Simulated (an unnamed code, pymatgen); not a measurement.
**Powder indexing, worked**

A single-phase powder gives the lines below with X-rays of λ = 0.6199 Å. It contains Sc and C.

The pattern is calculated, not measured: kinematic powder X-ray diffraction, neutral independent atoms without anomalous dispersion, Lorentz-polarisation factor of an unpolarised beam without monochromator (pymatgen; isotropic B of 1.19 Å² (Sc) and 1.96 Å² (C)). Listed are all lines between 2° and 50°, the first 20.

```
2θ (°)      I
 9.082    4.8
12.857  100.0
15.763   93.8
18.221   41.9
20.394   44.9
22.364    6.5
25.879    8.7
27.479   32.7
28.997   25.4
30.446    8.9
31.835    0.6
33.172    1.6
34.462   10.0
36.924    2.1
38.104    6.1
39.253    5.9
40.375    0.6
41.471    2.0
42.545    7.5
43.597    3.3
```

**Task.** Index the lines, give the cell and say what the absences tell of the space group.

Take 1/d² = (2 sin θ/λ)² for each line. The values are whole multiples N of one number, 0.065243 Å⁻², so the metric is cubic with N = h² + k² + l².

```
2θ (°)  1/d² (Å⁻²)   N       hkl  a = d√N (Å)
 9.082     0.06525   1       100       3.9149
12.857     0.13049   2       110       3.9150
15.763     0.19573   3       111       3.9150
18.221     0.26097   4       200       3.9150
20.394     0.32623   5       210       3.9149
22.364     0.39146   6       211       3.9150
25.879     0.52193   8       220       3.9151
27.479     0.58718   9  221, 300       3.9150
28.997     0.65242  10       310       3.9150
30.446     0.71768  11       311       3.9150
31.835     0.78292  12       222       3.9150
33.172     0.84818  13       320       3.9150
34.462     0.91340  14       321       3.9150
36.924     1.04387  16       400       3.9150
38.104     1.10914  17  322, 410       3.9150
39.253     1.17437  18  330, 411       3.9150
40.375     1.23962  19       331       3.9150
41.471     1.30484  20       420       3.9150
42.545     1.37013  21       421       3.9150
43.597     1.43539  22       332       3.9150
```

Cell: a = 3.9150 Å; volume 60.0 Å³.

In the true structure no condition holds for general hkl: the lattice is primitive. The space group sets no further condition on zones or rows. Absences alone leave P23, Pm-3, P432, P-43m and Pm-3m; intensities must choose among them.

The lines alone don't give the cell's content. In the model, 1 formula unit of ScC6 fills the cell, 8.6 Å³ a site, density 3.24 g/cm³.

Structure used (ScC6, Pm-3m (no. 221)):

```csv
site,atom,x,y,z
1a,Sc,0,0,0
6f,C,1/2,1/2,0.8307
```

A made-up structure: cell and coordinates come from a PBE relaxation of a made-up starting structure.

Wall times of the underlying runs (ScC6), all on 4 threads of Arm Neoverse V2, shared host:

| program | run | level | atoms | k-mesh | cutoff | wall time |
| --- | --- | --- | --- | --- | --- | --- |
| pymatgen | X-ray powder pattern | – | – | – | – | 1.1 s |
| unnamed code | cell relaxation | PBE | 7 | 6×6×6 | 420 eV | 7.7 s |

[Logs are printed without paths, hosts, clocks, repeated set-up lines and the standing remarks that a program may print on its own settings, such as how far it seeks lower states.]

[A formula made up here can match a known compound.]
